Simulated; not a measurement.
# Scatterers in a linear Cu chain

Aim: how strongly do single defects scatter electrons in this chain?

Calculated with an electronic-structure code; DFT RPBE, plane waves, PAW; relaxation of a chain's period, in the first sound run; inputs show where later runs differ.

**1. The starting structure**

The cell holds 1 atom: 1 Cu. Cell: a = 7.500 Å, b = 7.500 Å, c = 2.455 Å, α = 90.0°, β = 90.0°, γ = 90.0°. Vacuum lies along a and b. The structure's axis is c.

**2. Relaxation of atoms and period**

Band widths follow the bond lengths, so the chain is relaxed first. The atoms and the third cell vector are free; the box across stays fixed as vacuum. Moments are seeded so that a magnetic state can form if it lies lower. A Fermi-Dirac smearing is set since the result may be a metal. The pressure printed is a third of the stress's trace over the whole box, vacuum included; only the stress along the axis is relaxed.

Contents of input.yaml:

```yaml
crystal:
  lattice:
    - [7.5, 0.0, 0.0]
    - [0.0, 7.5, 0.0]
    - [0.0, 0.0, 2.4552]
  atoms:
    - { symbol: Cu, position: [0.5, 0.5, 0.0], spin: 0.5 }
magnetization:
  spin_polarized: true
kpoints:
  mp_grid: { grid: [1, 1, 33] }
scf:
  occupations: { method: fermi_dirac, width: 0.05 }
hamiltonian:
  xc: rpbe
relax:
  cell: { fix: [a, b, alpha, beta, gamma] }
  max_steps: 60
```

The run is started by

```
> dft run input.yaml --threads 4 --pin off --max-ram 8192MiB --backend cpu --events-out ev --progress --plain --runs-dir out
```

Numbers of over 12 decimals in the logs are rounded to 6 here.

The program printed:

```text
Engine: dft, aarch64-unknown-linux-gnu
Pseudopotentials: kind: paw
Pseudopotential: Cu, paw, valence charge 19, recommended cutoff 420 eV (normal), Cu.paw
Functional definition: RPBE
  parameter kappa = 0.804
  parameter beta = 0.066725
  exchange = rpbe_x(kappa = kappa, mu = beta*pi^2/3)
  correlation = pbe_c(beta = beta)
Crystal: 1 atoms, lattice volume = 138.105 Å³
Basis set: ecut = 420 eV, 2681 PW (Γ), exchange–correlation on 108×108×36 points (8 copies of the dense FFT grid, shifted against one another)
Bands: 14, of which v1, the nominal top of the filled ones, is band 10 counted from 1 (9 counted from 0)
Symmetry: 16 space group operations
Space group: P4/mmm (ITA 123), of the structure as read, at distance tolerance 5.2e-5 Å
Magnetic group: BNS 123.339 (UNI 999), of the structure as read, at distance tolerance 5.2e-5 Å
k-points: 17 of 33
Non-local potential: Cu, projectors of the file, l = 0: 3, l = 1: 2, l = 2: 3, l = 3: 1
PAW form: soft (Blöchl's): semilocal exchange-correlation on the pseudo side does not see the compensation charge
PAW frozen core: Cu, regenerated for the run's functional, and the local potential with it (the file was generated under x = pbe(κ = 0.804, μ = 0.219515), c = pbe(β = 0.066725))
PAW one-centre angular grid: Cu, 590 points (default); XC on 64 Gauss nodes
Initial density: superposition of atomic densities (neutral atoms: chi_scale 0, normalization atom)
Starting moments: Σ|m| = 0.5 μB on 1 of 1 site
Initial wavefunctions: pseudopotential atomic-orbital guess
Functional: x = rpbe, c = pbe(β = 0.066725)
SCF iter   1: F=—  HF=-6628.742014 eV  |F-HF|=—  |Δ(HF+E_count)|=         —  Δρ=2.64e-2 (↑2.64e-2 ↓1.34e-2)  dr2=1.32e0  dr2_m=7.68e-2  M=0.274 μB ∫|m|=0.304 μB  β_m=0.30  ethr=3.10e-3  ⟨swp⟩=4.9  Hψ=2675  notcnv=0
preconditioner: auto → LDOS  [metal: Δε(μ)=0.056 eV  Ē_g=5.966 eV  σ=0.050 eV  W_gap=0.26  n_scr=20 (ndim 8)  ℏωp=10.5 eV  f_vac=0.741  D(μ)=2.52/eV (n_scr^D=12)]
spin=Collinear: LDOS preconditioning applied to the charge; magnetization (m = ρ↑ − ρ↓) channel mixes plain (no charge-response kernel on spin).
SCF iter   2: F=—  HF=-6628.609245 eV  |F-HF|=—  |Δ(HF+E_count)|=   1.33e-1  Δρ=1.53e-2 (↑1.53e-2 ↓8.01e-3)  dr2=8.63e-2  dr2_m=1.62e-1  M=0.147 μB ∫|m|=0.166 μB  β_m=0.30  ethr=3.10e-3  ⟨swp⟩=2.7  Hψ=1063  notcnv=0  defer=7
preconditioner: auto → Resta (q_TF=auto, 1.960 Å⁻¹)  ε∞=3.7  [insulator: Δε(μ)=0.221 eV  Ē_g=6.415 eV  σ=0.050 eV  W_gap=0.52  n_scr=20 (ndim 8)  ℏωp=10.5 eV  f_vac=0.746  D(μ)=2.14/eV (n_scr^D=8)  ε∞_Penn≈3.7  vacuum switching on, ρ_ref=3.0e-3 e/Å³]
spin=Collinear: Resta preconditioning applied to the charge; magnetization (m = ρ↑ − ρ↓) channel mixes plain (no charge-response kernel on spin).
SCF iter   3: F=—  HF=-6628.616999 eV  |F-HF|=—  |Δ(HF+E_count)|=   7.75e-3  Δρ=1.16e-2 (↑1.16e-2 ↓6.24e-3)  dr2=4.66e-2  dr2_m=9.68e-2  M=0.136 μB ∫|m|=0.148 μB  β_m=0.30  ethr=4.54e-4  ⟨swp⟩=1.1  Hψ=472  notcnv=0  defer=7
SCF iter   4: F=—  HF=-6628.626796 eV  |F-HF|=—  |Δ(HF+E_count)|=   9.80e-3  Δρ=9.22e-3 (↑7.41e-3 ↓9.22e-3)  dr2=3.27e-3  dr2_m=8.69e-2  M=0.090 μB ∫|m|=0.100 μB  β_m=0.30  ethr=2.46e-4  ⟨swp⟩=2.0  Hψ=642  notcnv=0  defer=7
SCF iter   5: F=—  HF=-6628.636965 eV  |F-HF|=—  |Δ(HF+E_count)|=   1.02e-2  Δρ=7.45e-3 (↑5.61e-3 ↓7.45e-3)  dr2=2.84e-3  dr2_m=5.38e-2  M=0.074 μB ∫|m|=0.085 μB  β_m=0.30  ethr=1.72e-5  ⟨swp⟩=2.2  Hψ=800  notcnv=0  defer=7
SCF iter   6: F=—  HF=-6628.640037 eV  |F-HF|=—  |Δ(HF+E_count)|=   3.07e-3  Δρ=5.46e-3 (↑4.40e-3 ↓5.46e-3)  dr2=1.12e-3  dr2_m=3.07e-2  M=0.067 μB ∫|m|=0.077 μB  β_m=0.30  ethr=1.50e-5  ⟨swp⟩=2.0  Hψ=737  notcnv=0  defer=7
SCF iter   7: F=—  HF=-6628.641453 eV  |F-HF|=—  |Δ(HF+E_count)|=   1.42e-3  Δρ=3.64e-3 (↑3.64e-3 ↓3.56e-3)  dr2=6.75e-6  dr2_m=1.64e-2  M=0.065 μB ∫|m|=0.074 μB  β_m=0.30  ethr=5.87e-6  ⟨swp⟩=2.0  Hψ=746  notcnv=0  defer=7
Mixer restart at iter 7: flushing history
spin-set hold released at iteration 7 (site moments contracting): the magnetisation degrees of freedom join the quasi-Newton model from the next iteration; the mixer history was flushed
SCF iter   8: F=—  HF=-6628.642379 eV  |F-HF|=—  |Δ(HF+E_count)|=   9.25e-4  Δρ=3.25e-3 (↑2.70e-3 ↓3.25e-3)  dr2=2.85e-4  dr2_m=1.12e-2  M=0.056 μB ∫|m|=0.064 μB  β_m=0.51  ethr=3.55e-8  ⟨swp⟩=2.1  Hψ=853  notcnv=0  defer=7
SCF iter   9: F=—  HF=-6628.649893 eV  |F-HF|=—  |Δ(HF+E_count)|=   7.51e-3  Δρ=3.85e-3 (↑3.60e-3 ↓3.85e-3)  dr2=4.67e-2  dr2_m=3.20e-5  M=0.053 μB ∫|m|=0.056 μB  β_m=0.24  ethr=3.55e-8  ⟨swp⟩=4.1  Hψ=1404  notcnv=0  defer=7  recentre
SCF iter  10: F=—  HF=-6628.643787 eV  |F-HF|=—  |Δ(HF+E_count)|=   6.11e-3  Δρ=1.23e-3 (↑1.23e-3 ↓1.17e-3)  dr2=4.71e-6  dr2_m=1.82e-3  M=0.039 μB ∫|m|=0.045 μB  β_m=0.59  ethr=3.55e-8  ⟨swp⟩=4.1  Hψ=1434  notcnv=0  defer=7
SCF iter  11: F=—  HF=-6628.644192 eV  |F-HF|=—  |Δ(HF+E_count)|=   4.06e-4  Δρ=3.84e-4 (↑3.84e-4 ↓3.03e-4)  dr2=5.10e-6  dr2_m=1.49e-4  M=0.019 μB ∫|m|=0.022 μB  β_m=0.79  ethr=2.48e-8  ⟨swp⟩=2.8  Hψ=1048  notcnv=0  defer=7
SCF iter  12: F=—  HF=-6628.644285 eV  |F-HF|=—  |Δ(HF+E_count)|=   9.23e-5  Δρ=2.19e-4 (↑2.19e-4 ↓6.36e-5)  dr2=6.53e-5  dr2_m=8.98e-6  M=0.007 μB ∫|m|=0.008 μB  β_m=0.90  ethr=2.48e-8  ⟨swp⟩=2.2  Hψ=904  notcnv=0  defer=7
SCF iter  13: F=—  HF=-6628.644273 eV  |F-HF|=—  |Δ(HF+E_count)|=   1.18e-5  Δρ=1.00e-5 (↑8.95e-6 ↓1.00e-5)  dr2=1.79e-7  dr2_m=5.53e-8  M=-0.000 μB ∫|m|=0.000 μB  β_m=0.95  ethr=2.48e-8  ⟨swp⟩=2.1  Hψ=913  notcnv=0  defer=7
SCF iter  14: F=—  HF=-6628.644273 eV  |F-HF|=—  |Δ(HF+E_count)|=   5.71e-8  Δρ=1.85e-5 (↑2.65e-6 ↓1.85e-5)  dr2=2.29e-7  dr2_m=1.39e-7  M=0.001 μB ∫|m|=0.001 μB  β_m=0.95  ethr=5.26e-10  ⟨swp⟩=4.0  Hψ=1391  notcnv=0
SCF iter  15: F=—  HF=-6628.644273 eV  |F-HF|=—  |Δ(HF+E_count)|=   4.66e-8  Δρ=4.88e-6 (↑2.91e-6 ↓4.88e-6)  dr2=3.51e-9  dr2_m=1.91e-8  M=0.000 μB ∫|m|=0.000 μB  β_m=0.96  ethr=5.26e-10  ⟨swp⟩=2.0  Hψ=1488  notcnv=0
SCF iter  16: F=—  HF=-6628.644273 eV  |F-HF|=—  |Δ(HF+E_count)|=   9.96e-9  Δρ=2.47e-6 (↑2.47e-6 ↓6.54e-7)  dr2=3.04e-9  dr2_m=3.03e-9  M=0.000 μB ∫|m|=0.000 μB  β_m=0.98  ethr=1.84e-11  ⟨swp⟩=3.0  Hψ=1181  notcnv=0
SCF iter  17: F=—  HF=-6628.644273 eV  |F-HF|=—  |Δ(HF+E_count)|=   1.21e-9  Δρ=3.79e-7 (↑3.79e-7 ↓8.00e-8)  dr2=9.18e-11  dr2_m=6.35e-11  M=0.000 μB ∫|m|=0.000 μB  β_m=0.99  ethr=1.60e-11  ⟨swp⟩=2.6  Hψ=1034  notcnv=0
SCF iter  18: F=-6628.644273 eV  HF=-6628.644273 eV  |F-HF|=7.73e-11  |Δ(HF+E_count)|=  1.55e-11  Δρ=1.51e-8 (↑1.51e-8 ↓1.14e-8)  dr2=7.95e-14  dr2_m=2.13e-13  M=0.000 μB ∫|m|=0.000 μB  ethr=1.00e-12  ⟨swp⟩=2.1  Hψ=850  notcnv=0
[...]
iter 10 did not close the SCF: its close was put off for a magnetic moment that had not settled (scf_convergence_deferred on its scf_iter line)
SCF iter  10: F=-6628.668651 eV  HF=-6628.668651 eV  |F-HF|=1.49e-9  |Δ(HF+E_count)|=   1.90e-8  Δρ=6.76e-7 (↑2.49e-7 ↓6.76e-7)  dr2=6.76e-10  dr2_m=8.36e-11  M=0.000 μB ∫|m|=0.000 μB  β_m=0.98  ethr=1.81e-10  ⟨swp⟩=2.3  Hψ=1521  notcnv=0
SCF iter  11: F=-6628.668651 eV  HF=-6628.668651 eV  |F-HF|=1.00e-10  |Δ(HF+E_count)|=  7.08e-10  Δρ=7.78e-8 (↑6.10e-8 ↓7.78e-8)  dr2=1.23e-11  dr2_m=2.32e-12  M=-0.000 μB ∫|m|=0.000 μB  ethr=3.56e-12  ⟨swp⟩=1.3  Hψ=1255  notcnv=0
the starting moments were not kept: the SCF closed with an absolute magnetisation of 6.3e-6 μB, where they sum to 0.5 μB in size (1 site). That is at most 0.1 of that sum. Measured as dr2_m measures the in/out step, that magnetisation stands 4.6e-11 eV from none, at or under the dr2_threshold of 1.0e-7 eV: it is no larger than a step whose dr2_m would equal this threshold.
SCF 3 converged in 11 iterations: F = -6628.668651 eV  dr2 = 1.23e-11
relax step   3: F+E_penalty+E_count = -6628.66865060 eV  Δ(F+E_penalty+E_count) = -1.122e-2 eV  max|allowed force component| = 0.000e0 eV/Å  Δτ_max = 0.0000 Å  P = +0.033 GPa  Ω = 130.631 Å³  energy of the carried Pulay correction = +8.120e-4 eV  fix = [a, b, alpha, beta, gamma]  reactions: a -0.118, b -0.118 GPa  (11 SCF iters, dr2 threshold 1.00e-7 eV, accepted)
[...]
relax step   4: F+E_penalty+E_count = -6628.66983297 eV  Δ(F+E_penalty+E_count) = -1.182e-3 eV  max|allowed force component| = 0.000e0 eV/Å  Δτ_max = 0.0000 Å  P = -0.074 GPa  Ω = 131.863 Å³  energy of the carried Pulay correction = +6.764e-4 eV  fix = [a, b, alpha, beta, gamma]  reactions: a -0.118, b -0.118 GPa  (10 SCF iters, dr2 threshold 1.00e-7 eV, accepted)
Basis set: ecut = 420 eV, 2551 PW (Γ), exchange–correlation on 108×108×32 points (8 copies of the dense FFT grid, shifted against one another)
Initial wavefunctions: pseudopotential atomic-orbital guess (no wavefunctions were taken with the density)
iter 1 solved again at ethr=1.68e-7 eV; its pass at ethr=3.10e-3 eV (dr2=3.20e-5 eV) is discarded
SCF iter   1: F=—  HF=-6628.669052 eV  |F-HF|=—  |Δ(HF+E_count)|=         —  Δρ=3.60e-5 (↑3.60e-5 ↓3.60e-5)  dr2=1.16e-6  dr2_m=6.58e-13  M=0.000 μB ∫|m|=0.000 μB  β_m=0.30  ethr=1.68e-7  ⟨swp⟩=3.1  Hψ=4018  notcnv=0
preconditioner: auto → Resta (q_TF=auto, 1.975 Å⁻¹)  ε∞=3.5  [insulator: Δε(μ)=0.152 eV  Ē_g=6.717 eV  σ=0.050 eV  W_gap=0.63  n_scr=20 (ndim 8)  ℏωp=10.7 eV  f_vac=0.754  D(μ)=1.52/eV (n_scr^D=8)  ε∞_Penn≈3.5  vacuum switching on, ρ_ref=3.3e-3 e/Å³]
spin=Collinear: Resta preconditioning applied to the charge; magnetization (m = ρ↑ − ρ↓) channel mixes plain (no charge-response kernel on spin).
SCF iter   2: F=—  HF=-6628.669057 eV  |F-HF|=—  |Δ(HF+E_count)|=   5.25e-6  Δρ=5.04e-5 (↑5.04e-5 ↓5.04e-5)  dr2=7.09e-6  dr2_m=4.16e-13  M=0.000 μB ∫|m|=0.000 μB  β_m=0.30  ethr=6.09e-9  ⟨swp⟩=2.0  Hψ=760  notcnv=0
SCF iter   3: F=—  HF=-6628.669058 eV  |F-HF|=—  |Δ(HF+E_count)|=   6.76e-7  Δρ=1.89e-5 (↑1.89e-5 ↓1.89e-5)  dr2=2.49e-7  dr2_m=2.92e-13  M=0.000 μB ∫|m|=0.000 μB  β_m=0.22  ethr=6.09e-9  ⟨swp⟩=2.0  Hψ=664  notcnv=0
SCF iter   4: F=—  HF=-6628.669058 eV  |F-HF|=—  |Δ(HF+E_count)|=   6.07e-7  Δρ=9.00e-6 (↑9.00e-6 ↓9.00e-6)  dr2=6.06e-8  dr2_m=1.52e-13  M=0.000 μB ∫|m|=0.000 μB  β_m=0.68  ethr=1.31e-9  ⟨swp⟩=2.9  Hψ=809  notcnv=0
SCF iter   5: F=—  HF=-6628.669058 eV  |F-HF|=—  |Δ(HF+E_count)|=   2.02e-7  Δρ=2.83e-6 (↑2.81e-6 ↓2.83e-6)  dr2=2.39e-8  dr2_m=9.12e-14  M=0.000 μB ∫|m|=0.000 μB  β_m=0.84  ethr=3.19e-10  ⟨swp⟩=2.0  Hψ=770  notcnv=0
SCF iter   6: F=—  HF=-6628.669058 eV  |F-HF|=—  |Δ(HF+E_count)|=   4.67e-9  Δρ=2.70e-7 (↑2.70e-7 ↓2.59e-7)  dr2=1.46e-10  dr2_m=6.13e-14  M=0.000 μB ∫|m|=0.000 μB  β_m=0.87  ethr=1.26e-10  ⟨swp⟩=2.5  Hψ=648  notcnv=0
SCF iter   7: F=—  HF=-6628.669058 eV  |F-HF|=—  |Δ(HF+E_count)|=   6.14e-8  Δρ=7.59e-8 (↑7.59e-8 ↓6.43e-8)  dr2=1.29e-11  dr2_m=5.09e-14  M=0.000 μB ∫|m|=0.000 μB  β_m=0.94  ethr=1.00e-12  ⟨swp⟩=2.1  Hψ=602  notcnv=0
SCF iter   8: F=-6628.669058 eV  HF=-6628.669058 eV  |F-HF|=4.55e-12  |Δ(HF+E_count)|=  1.82e-12  Δρ=1.37e-8 (↑3.70e-9 ↓1.37e-8)  dr2=3.16e-13  dr2_m=3.66e-14  M=0.000 μB ∫|m|=0.000 μB  ethr=1.00e-12  ⟨swp⟩=4.1  Hψ=1553  notcnv=0
the starting moments were not kept: the SCF closed with an absolute magnetisation of 5.9e-7 μB, where they sum to 0.5 μB in size (1 site). That is at most 0.1 of that sum. Measured as dr2_m measures the in/out step, that magnetisation stands 9.4e-13 eV from none, at or under the dr2_threshold of 1.0e-11 eV: it is no larger than a step whose dr2_m would equal this threshold.
SCF 5 converged in 8 iterations: F = -6628.669058 eV  dr2 = 3.16e-13
relax step   5: F+E_penalty+E_count = -6628.66905829 eV  Δ(F+E_penalty+E_count) = +7.747e-4 eV  max|allowed force component| = 0.000e0 eV/Å  Δτ_max = 0.0000 Å  P = -0.072 GPa  Ω = 131.863 Å³  fix = [a, b, alpha, beta, gamma]  reactions: a -0.116, b -0.116 GPa  stress off target by 1.63e-2 GPa on what of the cell is left free  SCF on the basis re-selected at this cell (its energy is not comparable with the rows above)  (8 SCF iters)
basis re-selected at this cell: Δ(F+E_penalty+E_count) = +7.747e-4 eV, ΔP = +0.002 GPa vs the last step (what re-selecting the basis moved, of the pressure what is left beyond the Pulay correction that the steps carried, after the strain that the cell walked since its last selection, with what the two solves' SCF thresholds leave and, on support functions, any second-order correction that the steps lacked; it is no measure of the basis error at this ecutwfc). The dense FFT grid was sized anew with the basis: this SCF ran on 54×54×16 points, the steps before it on 54×54×18, so part of this shift can come from that change (see relax.cell in the input reference). [rest of the remark cut]
SCF converged after 8 iterations
Magnetization: 0.0000 μB (9.5000 up, 9.5000 down)
Absolute magnetization: 0.0000 μB (∫|ρ↑−ρ↓|, with the PAW one-centre terms)
Spin contamination: 0.0000 ħ² per cell (⟨S²⟩ above its minimum at these occupations)
Per-site moments (μB) at R_I (Å): [(5.652006452166523e-7, 0.966999)]
Free energy (F): -6628.669058 eV
Harris-Foulkes:  -6628.669058 eV  (|F-HF|=4.55e-12)
Internal energy: -6628.654876 eV  (E = F + TS)
E sigma→0 (E₀):  -6628.661967 eV
Entropy (-TS):   -0.014182 eV (-14.182 meV/atom)
Fermi energy:    -3.149002 eV
--- Per-component energies (eV) ---
  E_band       = -699.327956
  E_kinetic    = 299.794886
  E_local      = -9142.248436  (includes V_loc(G=0)·N_el)
  E_nonlocal   = 401.722350
  E_hartree    = 4162.087917
  E_xc         = -86.040357
  E_vxc        = -110.226611  (∫ρ·V_xc dr)
  E_paw        = -1679.577576  (= ΣΔE_a)
  E_vpaw       = -472.546208  (= ΣTr[D̂ρ^β])
  E_aug_tail   = 0.000293  (compensation charges beyond the density's cutoff)
  E_ewald      = -584.351691
  E_core_change = -0.042261  (= ΣΔE_core)
  E_smearing   = -0.014182  (= −TS)
  E_closure    = 0.000000  (closes the sum)
  Σ components = -6628.669058   (vs F -6628.669058, Δ=0.00e0)
--- Forces (eV/Å), atoms counted from 1 ---
  atom   1  Cu     0.00000000    -0.00000000     0.00000000
  max |Σ_I F_I| component: 2.52e-29 eV/Å
--- Stress (GPa, compression-positive) ---
       -0.116002       0.000000       0.000000
        0.000000      -0.116002       0.000000
        0.000000       0.000000       0.016279
  P = ⅓ Tr σ = -0.0719 GPa (-0.719 kbar)
--- Relaxed structure (4 steps of the walk, 4 accepted, 1 SCFs on fresh bases) ---
  F+E_penalty+E_count = -6628.66905829 eV   max|allowed force component| = 0.000e0 eV/Å   (the final SCF, on the basis selected at the relaxed cell)
  cell:  # Å, volume = 131.8634 Å³
    - [7.5, 0.0, 0.0]
    - [0.0, 7.5, 0.0]
    - [0.0, 0.0, 2.344239]
  atoms:
    - { symbol: Cu, position: [0.5, 0.5, 0.0] }
```

Elapsed: 15 s, on 4 threads of Arm Neoverse N1, shared host; peak memory 0.4 GiB.

Relaxation path:

```csv
step,energy less that of the first step (eV),largest force component (eV/Å),pressure (GPa),volume (Å³)
1,0.0000,0.0000,-0.47,138.10
2,-0.0132,0.0000,-0.37,136.09
3,-0.0244,0.0000,0.03,130.63
4,-0.0256,0.0000,-0.07,131.86
5*,-0.0248,0.0000,-0.07,131.86
```

Relaxation steps marked * repeat the geometry before them on a plane-wave basis chosen anew for their cell, so energy and pressure can jump there.

```csv
cell as run,before,after,change
c (Å),2.455,2.344,-4.5 %
```

The relaxed structure:

```xyz
1
Lattice="7.5000 0.0000 0.0000 0.0000 7.5000 0.0000 0.0000 0.0000 2.3442" Properties=species:S:1:pos:R:3
Cu    3.7500    3.7500    0.0000
```

Numbers from this step:

```yaml
energy_at_zero_smearing: -6628.6620 eV
cell_length_along_the_wire: 2.344 Å
```

The cell's length comes to 2.344 Å with no moment.

(Continued in part 2 of 6.)

[Logs are printed without paths, hosts, clocks, repeated set-up lines and the standing remarks that a program may print on its own settings, such as how far it seeks lower states.]

[Hosts, paths, dates, database ids (printed as entryN), source tags and the programs' standing remarks are cut or masked in the printed files.]
